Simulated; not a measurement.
# What GeCl2 (model cell, started as fluorite) distorts into, part 3 of 3

Wanted: the energy along a soft mode of GeCl2 (model cell, started as fluorite) and the structure at the end.

DFT PBEsol, scalar-relativistic, plane waves, PAW.

So far. Step 5 (Energy along the mode, all amplitudes (two of the runs …): The lowest of the steps tried is at 0.32 Å, 15.5 meV/atom below the parent; the bottom of the well need not coincide with a step. Step 7 (The new phase in its own primitive cell): The largest force component left is 0.94 meV/Å and the pressure is 0.002 GPa, within the tolerances set. The cell now holds 27.15 Å³/atom. The relaxed cell has a, b, c = 4.337, 6.639, 5.659 Å (conventional setting).

The structure was built from a prototype and need not be the compound's stable phase.

## 8. Modes of the new phase, k-mesh 6×4×4

A relaxed structure may still be a saddle point, so its zone-centre modes are computed. The response to a homogeneous field gives the Born charges and the dielectric tensor, and its change with displacement the Raman tensors.

input.yaml reads:

```yaml
crystal:
  lattice:
    - [4.3367776102, 0.0, 0.0]
    - [0.0, 6.638583337, 0.0]
    - [0.0, 0.0, 5.6586563658]
  atoms:
    - { symbol: Ge, position: [0.5, 0.5, 0.4112830906] }
    - { symbol: Ge, position: [0.0, 0.0, 0.5887169094] }
    - { symbol: Cl, position: [0.5, 0.2546908648, 0.7305000205] }
    - { symbol: Cl, position: [0.0, 0.7546908648, 0.2694999795] }
    - { symbol: Cl, position: [0.5, 0.7453091352, 0.7305000205] }
    - { symbol: Cl, position: [0.0, 0.2453091352, 0.2694999795] }
kpoints:
  mp_grid: { grid: [6, 4, 4] }
hamiltonian:
  xc: pbesol
scf:
  occupations: { method: fixed }
output:
  eigenvalues: true
phonons:
  method: dfpt
  dielectric: true
  rigid_motions: translations
  raman: true
```

On the command line:

```bash
> dft run input.yaml --threads 4 --pin off --max-ram 7168MiB --backend cpu --events-out ev --progress --plain --runs-dir out
```

Numbers of over 12 decimals in the logs are rounded to 6 here.

Output:

```text
[...]
Crystal: 6 atoms, lattice volume = 162.913 Å³
Basis set: ecut = 420 eV, 3199 PW (Γ), exchange–correlation on 60×96×80 points (8 copies of the dense FFT grid, shifted against one another)
Bands: 34, of which v1, the nominal top of the filled ones, is band 28 counted from 1 (27 counted from 0)
Symmetry: 8 space group operations
k-points: 52 of 96 (irreducible under 1 space group operation, time reversal used)
[...]
SCF iter   1: F=—  HF=-12754.403593 eV  |F-HF|=—  |Δ(HF+E_count)|=         —  Δρ=4.38e-3  dr2=4.89e-2  ethr=1.77e-3  ⟨swp⟩=5.0  Hψ=6647  notcnv=0  defer=184
[...]
SCF iter  10: F=-12754.391747 eV  HF=-12754.391747 eV  |F-HF|=4.18e-11  |Δ(HF+E_count)|=  6.64e-10  Δρ=5.62e-8  dr2=9.75e-12  ethr=1.00e-12  ⟨swp⟩=11.8  Hψ=10119  notcnv=0
SCF 1 converged in 10 iterations: F = -12754.391747 eV  dr2 = 9.75e-12
[...]
DFPT response loops at Γ: preconditioner auto → Resta (q_TF=auto, 2.283 Å⁻¹)  ε∞=4.8 (no band partly filled); β = 1.00, the filter's whole step (`scf.mixing.beta` (0.50) is not read by the response loops at its default; to damp them type it under 1.00, their step now; it binds the ground state too); Broyden in place of MSR1
── the response to a field inside a basis, on 8×6×6 k-points: an SCF that follows is theirs, and a resumed run solves both again ──
Bands: 29, of which v1, the nominal top of the filled ones, is band 28 counted from 1 (27 counted from 0)
k-points: 36 of 288
[...]
Eigensolver: Dense (36 Hₖ)
SCF iter   1: F=—  HF=-12754.344208 eV  |F-HF|=—  |Δ(HF+E_count)|=         —  Δρ=2.39e-4  dr2=2.10e-5  ethr=1.00e-1
[...]
SCF iter   7: F=-12754.344238 eV  HF=-12754.344238 eV  |F-HF|=1.20e-10  |Δ(HF+E_count)|=   1.04e-9  Δρ=9.54e-8  dr2=2.96e-11  ethr=1.00e-12
SCF 1 converged in 7 iterations: F = -12754.344238 eV  dr2 = 2.96e-11
[...]
SCF converged after 10 iterations
Free energy (F): -12754.391747 eV
[...]
Internal energy: -12754.391747 eV  (E = F + TS)
E sigma→0 (E₀):  -12754.391747 eV
Fermi energy:    2.490428 eV
[...]
--- Band table (eV; the first three rows and the last of 52) ---
  k-point 0: bands = [... 24 lower, 1.3844, 1.7559, 1.7668, 1.8148, 5.2044, 5.5379, 6.4892, 6.6741, ... 2 higher]
  k-point 1: bands = [... 24 lower, 1.4397, 1.5813, 1.7248, 1.8530, 5.2335, 5.6279, 6.6277, 7.1128, ... 2 higher]
  k-point 2: bands = [... 24 lower, 1.4568, 1.6735, 1.7726, 1.8630, 5.2638, 5.7802, 6.7983, 7.3312, ... 2 higher]
  k-point 51: bands = [... 24 lower, 1.3460, 1.3460, 2.2667, 2.2667, 6.2473, 6.2473, 7.3720, 7.3720, ... 2 higher]
--- Phonons (Γ-DFPT): 6 representative perturbations + reference, on 52 of 96 k-points (Σ response iterations 20) ---
  k mesh reduced under 1 symmetry operation, with k and −k counted as one. Each operation leaves every solved perturbation unchanged. A smaller set is not considered because the run solves the response to a homogeneous field
  ASR residual: 3.314e-5 → 0.000e0 eV/Å²; symmetrization residual: 1.740e-5 eV/Å²
  ASR residual per site (eV/Å²): 3.31e-5 3.31e-5 1.89e-5 1.89e-5 1.89e-5 1.89e-5
  Γ frequencies (cm⁻¹): 0.00 0.00 0.00 12.82 39.34 51.39 62.53 76.90 98.60 112.54 141.38 142.27 150.05 164.55 182.45 219.08 252.70 293.60
  ε∞ (high-frequency dielectric tensor):
        4.543767    -0.000000     0.000000
       -0.000000     5.350715    -0.000000
        0.000000    -0.000000     3.192783
  ε⁰ (static dielectric tensor: ions relaxed, cell fixed):
       19.651129     0.000000     0.000000
        0.000000  1451.871055    -0.000000
        0.000000    -0.000000     3.941253
  ε⁰ − ε∞ (ionic part):
       15.107362     0.000000     0.000000
        0.000000  1446.520340    -0.000000
        0.000000    -0.000000     0.748470
  softest optical mode at Γ: 12.82 cm⁻¹; the repairs (sum rule, projections) moved no ω² at Γ by more than (1.62 cm⁻¹)²
  Born effective charges Z* (e; rows j = field, columns β = displacement):
    site 0:
         2.95343   -0.00000    0.00000
        -0.00000    4.37742   -0.00000
         0.00000   -0.00000    1.66113
    site 1:
         2.95343   -0.00000    0.00000
        -0.00000    4.37742   -0.00000
         0.00000   -0.00000    1.66113
    site 2:
        -1.47671   -0.00000   -0.00000
         0.00000   -2.18871    0.89857
        -0.00000    0.25811   -0.83056
    site 3:
        -1.47671    0.00000   -0.00000
         0.00000   -2.18871   -0.89857
        -0.00000   -0.25811   -0.83056
    site 4:
        -1.47671    0.00000   -0.00000
         0.00000   -2.18871   -0.89857
        -0.00000   -0.25811   -0.83056
    site 5:
        -1.47671   -0.00000   -0.00000
         0.00000   -2.18871    0.89857
        -0.00000    0.25811   -0.83056
  Z* charge neutrality: 6.508e-3 e pre-enforcement
  solved inside a basis spanned on kpoints, on 8×6×6 k-points: ε∞ is read to err by 1.7e-2, Z* by 1.7e-2 e (field_mesh: kpoints solves on kpoints); Z* is corrected for what the basis lacks
  Raman tensors (in the event stream and the table raman_tensors.tsv): an entry may err by 2.3e-1 Å², one of the second-order susceptibility by 6.7e-19 pm/V (basis, points and sum rule); their sum over the sites missed zero by 1.776e-15 Å² ahead of its enforcement
  optical modes at Γ without the LO–TO term, one row a degenerate level:
      ω (cm⁻¹)  modes    IR ((D/Å)²/amu)  static Raman (Å⁴/amu)  depolarisation
         12.82      1            18.0910                 0.0000               —
         39.34      1             0.0000                14.4598           0.750
         51.39      1             0.0000                 0.9988           0.750
         62.53      1             0.0000                 0.0000               —
         76.90      1             0.0000                17.7775           0.455
         98.60      1            11.2183                 0.0000               —
        112.54      1             0.0000                 4.2493           0.750
        141.38      1             8.6548                 0.0000               —
        142.27      1             0.0000                 2.7264           0.750
        150.05      1             0.0000                90.7370           0.750
        164.55      1             0.0000                49.0350           0.735
        182.45      1             0.7587                 0.0000               —
        219.08      1             0.0000               275.3912           0.015
        252.70      1             0.0000                 0.3755           0.750
        293.60      1             2.9635                 0.0000               —
  optical modes at Γ + LO–TO along q̂ = [1.0000, 0.0000, 0.0000]:
      ω (cm⁻¹)  modes    IR ((D/Å)²/amu)  static Raman (Å⁴/amu)  depolarisation
         12.82      1            18.0910                 0.0000               —
         39.34      1             0.0000                14.4598           0.750
         51.39      1             0.0000                 0.9988           0.750
         62.53      1             0.0000                 0.0000               —
         76.90      1             0.0000                17.7775           0.455
        112.54      1             0.0000                 4.2493           0.750
        141.38      1             8.6548                 0.0000               —
        142.27      1             0.0000                 2.7264           0.750
        150.05      1             0.0000                90.7370           0.750
        164.55      1             0.0000                49.0350           0.735
        182.45      1             0.7587                 0.0000               —
        205.05      1            11.2183                 0.0000               —
        219.08      1             0.0000               275.3912           0.015
        252.70      1             0.0000                 0.3755           0.750
        293.60      1             2.9635                 0.0000               —
  optical modes at Γ + LO–TO along q̂ = [0.0000, 1.0000, 0.0000]:
      ω (cm⁻¹)  modes    IR ((D/Å)²/amu)  static Raman (Å⁴/amu)  depolarisation
         39.34      1             0.0000                14.4598           0.750
         51.39      1             0.0000                 0.9988           0.750
         62.53      1             0.0000                 0.0000               —
         76.90      1             0.0000                17.7775           0.455
         98.60      1            11.2183                 0.0000               —
        110.16      1             0.6264                 0.0000               —
        112.54      1             0.0000                 4.2493           0.750
        142.27      1             0.0000                 2.7264           0.750
        150.05      1             0.0000                90.7370           0.750
        164.55      1             0.0000                49.0350           0.735
        182.45      1             0.7587                 0.0000               —
        219.08      1             0.0000               275.3912           0.015
        252.70      1             0.0000                 0.3755           0.750
        271.03      1            26.1193                 0.0000               —
        293.60      1             2.9635                 0.0000               —
  optical modes at Γ + LO–TO along q̂ = [0.0000, 0.0000, 1.0000]:
      ω (cm⁻¹)  modes    IR ((D/Å)²/amu)  static Raman (Å⁴/amu)  depolarisation
         12.82      1            18.0910                 0.0000               —
         39.34      1             0.0000                14.4598           0.750
         51.39      1             0.0000                 0.9988           0.750
         62.53      1             0.0000                 0.0000               —
         76.90      1             0.0000                17.7775           0.455
         98.60      1            11.2183                 0.0000               —
        112.54      1             0.0000                 4.2493           0.750
        141.38      1             8.6548                 0.0000               —
        142.27      1             0.0000                 2.7264           0.750
        150.05      1             0.0000                90.7370           0.750
        164.55      1             0.0000                49.0350           0.735
        189.20      1             0.4879                 0.0000               —
        219.08      1             0.0000               275.3912           0.015
        252.70      1             0.0000                 0.3755           0.750
        314.57      1             3.2344                 0.0000               —
```

Wall time 5.1 min (4 threads of Arm Neoverse V2, shared host); peak memory 2 GiB; 19 min of CPU time.

This step gave:

```
sum-rule residual before enforcement                    : 3.31e-5 eV/Å²
miss of the charge sum rule                             : 0.006508 e
estimated error of the dielectric tensor                : 0.01746
estimated error of the Born charges                     : 0.01651 e
point group                                             : mmm
highest optical mode at the zone centre (no LO-TO term) : 293.6 cm⁻¹
lowest optical zone-centre mode                         : 12.82 cm⁻¹
mean high-frequency dielectric constant                 : 4.362
largest Born charge (third of the trace)                : 2.997 e
mean static dielectric constant                         : 491.8
top of the zone-centre spectrum with the field          : 314.6 cm⁻¹
```

Without the LO-TO term. Patterns of degenerate modes are one choice out of their space. Modes at Γ, with each element's share of the kinetic energy:

```tsv
mode	frequency (cm⁻¹)	symmetry	Ge %	Cl %
1	0.0	acoustic	51	49
2	0.0	acoustic	51	49
3	0.0	acoustic	51	49
4	12.8	B2u	44	56
5	39.3	B2g	80	20
6	51.4	B3g	0	100
7	62.5	Au	0	100
8	76.9	Ag	85	15
9	98.6	B3u	49	51
10	112.5	B2g	20	80
11	141.4	B2u	5	95
12	142.3	B3g	65	35
13	150.1	B1g	0	100
14	164.6	Ag	0	100
15	182.4	B1u	20	80
16	219.1	Ag	15	85
17	252.7	B3g	35	65
18	293.6	B1u	30	70
```

Displacements in mode 4 (12.8 cm⁻¹), the largest set to 1:
```
Ge1  0.00  0.98  0.00
Ge2  0.00  0.98  0.00
Cl3  0.00 -1.00 -0.47
Cl4  0.00 -1.00  0.47
Cl5  0.00 -1.00  0.47
Cl6  0.00 -1.00 -0.47
```

Displacements in mode 10 (112.5 cm⁻¹), the largest set to 1:
```
Ge1 -0.49  0.00  0.00
Ge2  0.49  0.00  0.00
Cl3  1.00  0.00  0.00
Cl4 -1.00  0.00  0.00
Cl5  1.00  0.00  0.00
Cl6 -1.00  0.00  0.00
```

Optical modes at the zone centre, without and with the macroscopic field of the longitudinal modes; each column is sorted by frequency, so a row need not hold one and the same mode. Modes with and without the field, by row:

```tsv
rank among optical modes	no field (cm⁻¹)	q along (1, 0, 0) (cm⁻¹)	q along (0, 1, 0) (cm⁻¹)	q along (0, 0, 1) (cm⁻¹)
1	12.8	12.8	39.3	12.8
2	39.3	39.3	51.4	39.3
3	51.4	51.4	62.5	51.4
4	62.5	62.5	76.9	62.5
5	76.9	76.9	98.6	76.9
6	98.6	112.5	110.2	98.6
7	112.5	141.4	112.5	112.5
8	141.4	142.3	142.3	141.4
9	142.3	150.1	150.1	142.3
10	150.1	164.6	164.6	150.1
11	164.6	182.4	182.4	164.6
12	182.4	205.1	219.1	189.2
13	219.1	219.1	252.7	219.1
14	252.7	252.7	271	252.7
15	293.6	293.6	293.6	314.6
```

Born charge (rows field, columns displacement) (e), principal values of the symmetric part by kind of site:

```tsv
atom	atoms with these values	low	middle	high	mean
Ge1	2	1.66	2.95	4.38	3.00
Cl3	4	-2.40	-1.48	-0.62	-1.50
```

In full for Cl3:

```
-1.48  0.00  0.00
 0.00 -2.19  0.90
 0.00  0.26 -0.83
```

High-frequency dielectric tensor:

```
4.54 0.00 0.00
0.00 5.35 0.00
0.00 0.00 3.19
```

Static dielectric tensor (ions relaxed, fixed cell):

```
  20    0    0
   0 1452    0
   0    0    4
```

Transverse modes. Infrared lines, with heights relative to the strongest:

```tsv
position (cm⁻¹)	relative intensity
13	100
39	0.0
51	0.0
62	0.0
77	0.0
99	62
112	0.0
141	48
142	0.0
150	0.0
164	0.0
182	4.2
219	0.0
253	0.0
294	16
```

Activity x (w_L - w)^4 (n + 1)/w, 532 nm, 300 K; modes without the macroscopic field alone. Raman lines, with heights relative to the strongest:

```tsv
position (cm⁻¹)	relative intensity
13	0.0
39	100
51	4.1
62	0.0
77	35
99	0.0
112	4.2
141	0.0
142	1.8
150	54
164	25
182	0.0
219	87
253	0.1
294	0.0
```

Before it was imposed, the acoustic sum rule was missed by 3.3e-5 eV/Å² and the charge sum rule by 0.0065 e. Small misses are needed for a sound result but don't prove that mesh and cutoff are converged. The lowest optical mode is real, 12.8 cm⁻¹.

## 9. The phases reached

The phases reached along the modes that were followed are set side by side.

Energies are those of the first relaxation, on the mesh of the frozen mode; space group, volume and gap are those of the last relaxation. Phases, by row:

```tsv
mode frozen in	space group	energy from parent (meV/atom)	volume (Å³/atom)	gap on mesh (eV)	lowest zone-centre optical mode (cm⁻¹)	largest shift (Å)
parent	Fm-3m	0	22.78	2.408	–	–
q = (0, 0.25, 0.25), 79i cm⁻¹	Cmcm	-7.08	23.28	2.134	–	0.343
q = (0, 0.25, 0.25), 79i cm⁻¹	P4_12_12	-117.9	29.72	2.792	–	1.667
q = (0, 0.25, 0.25), 79i cm⁻¹	Pmma	-4.94	23.14	2.216	–	0.263
q = (0, -0.5, -0.5), 78i cm⁻¹	Pmmn	-50.46	27.15	2.625	12.8	0.896
q = (0, -0.5, -0.5), 78i cm⁻¹	Cmcm	-46.2	26.21	2.577	-58.9	0.689
q = (0, -0.5, -0.5), 78i cm⁻¹	Pmmn	-50.46	27.15	2.625	12.8	0.897
```

## 10. Summary of results

```yaml
unstable_mode_of_the_parent: q = (0, -0.5, -0.5), 78i cm⁻¹
depth_at_the_lowest_point_sampled: 15.5 meV/atom
largest_atomic_shift_at_that_point: 0.32 Å
space_group_reached_within_0p01_a: Pmmn
energy_gained_over_the_parent_first_relaxation_on_the_mesh_of_the_frozen_mode: 50.5 meV/atom
volume_per_atom_phase_reached: 27.2 Å³
gap_on_the_k_mesh_phase_reached: 2.63 eV
lowest_optical_zone_centre_mode_phase_reached: 12.8 cm⁻¹
highest_optical_mode_at_the_zone_centre_no_lo_to_term_phase_reached: 294 cm⁻¹
```

In words: Along this mode the structure falls into Pmmn, 50.5 meV/atom below the parent. At the parent's cell the well is 15.50 meV/atom deep on the steps tried, with its lowest point at a shift of 0.32 Å. Relaxing atoms and cell changes the gain by +34.96 meV/atom against the lowest step (energies at zero smearing). Most of the total comes from this relaxation. The new phase has no imaginary mode at the zone centre of its cell; other wavevectors were not checked. Of the 6 patterns followed to their end from this parent, this one ends 67.4 meV/atom above the lowest, P4_12_12. Each path keeps the symmetry of its pattern, so a lower phase may lie along a pattern not tried. The program warns that the interpolation holds no quadrupole term, so branches close to Γ can be off in this crystal. An optical mode within 15 cm⁻¹ of zero is at the mercy of small errors in the force constants, and even its sign is uncertain. The starting cell was built on a prototype and not taken from a measurement, so the phase need not exist.

[Logs are printed without paths, hosts, clocks, repeated set-up lines and the standing remarks that a program may print on its own settings, such as how far it seeks lower states.]

[Hosts, paths, dates, database ids (printed as entryN), source tags and the programs' standing remarks are cut or masked in the printed files.]
